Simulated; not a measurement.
How Ag(100) screens a field. The cell holds 7 atoms: 7 Ag. Its edges and angles: a = 2.892 Å, b = 2.892 Å, c = 30.270 Å, α = 90.0°, β = 90.0°, γ = 90.0°. Vacuum lies along c. The calculation used plane-wave DFT, PBE, built-in PAW (and 1 further level or step), with cutoff 420 eV, 18×18×1 k-mesh, Fermi-Dirac occupations, smearing width 0.1 eV, metal Ag, face 100, 7 layers in one of its runs. The work function is 4.29 eV. The image plane, upper face is 1.60 Å. The induced electrons on the upper face over ε₀E are -0.996. The equivalent conductor thickness p/(ε₀AE) is 15.4 Å. The inner field over outer field is 0.00120. It took 10 runs, 12 min in all on 4 threads of Arm Neoverse N1, shared host (the runs of this entry). The induced charge has its centre 1.60 Å outside the outermost atoms; this is the plane from which a capacitor's gap or an image potential counts. The equivalent conductor thickness exceeds the distance between the outer atoms by 3.15 Å, about the sum of the two image-plane distances. The program's warnings: xc potential rough in thin density. The atoms are held at bulk positions with the tabulated experimental lattice constant.

```xyz
7
Lattice="2.8921 0.0000 0.0000 0.0000 2.8921 0.0000 0.0000 0.0000 30.2700" Properties=species:S:1:pos:R:3
Ag    0.0000    0.0000    9.0000
Ag    1.4460    1.4460   11.0450
Ag    0.0000    0.0000   13.0900
Ag    1.4460    1.4460   15.1350
Ag    0.0000    0.0000   17.1800
Ag    1.4460    1.4460   19.2250
Ag    0.0000    0.0000   21.2700
```

[Logs are printed without paths, hosts, clocks, repeated set-up lines and the standing remarks that a program may print on its own settings, such as how far it seeks lower states.]

[Hosts, paths, dates, database ids (printed as entryN), source tags and the programs' standing remarks are cut or masked in the printed files.]

[Maps of the electrostatic potential energy from the program leave out the sawtooth potential of an applied field or a dipole correction, so their vacuum need not be flat; planar profiles and work functions include it.]
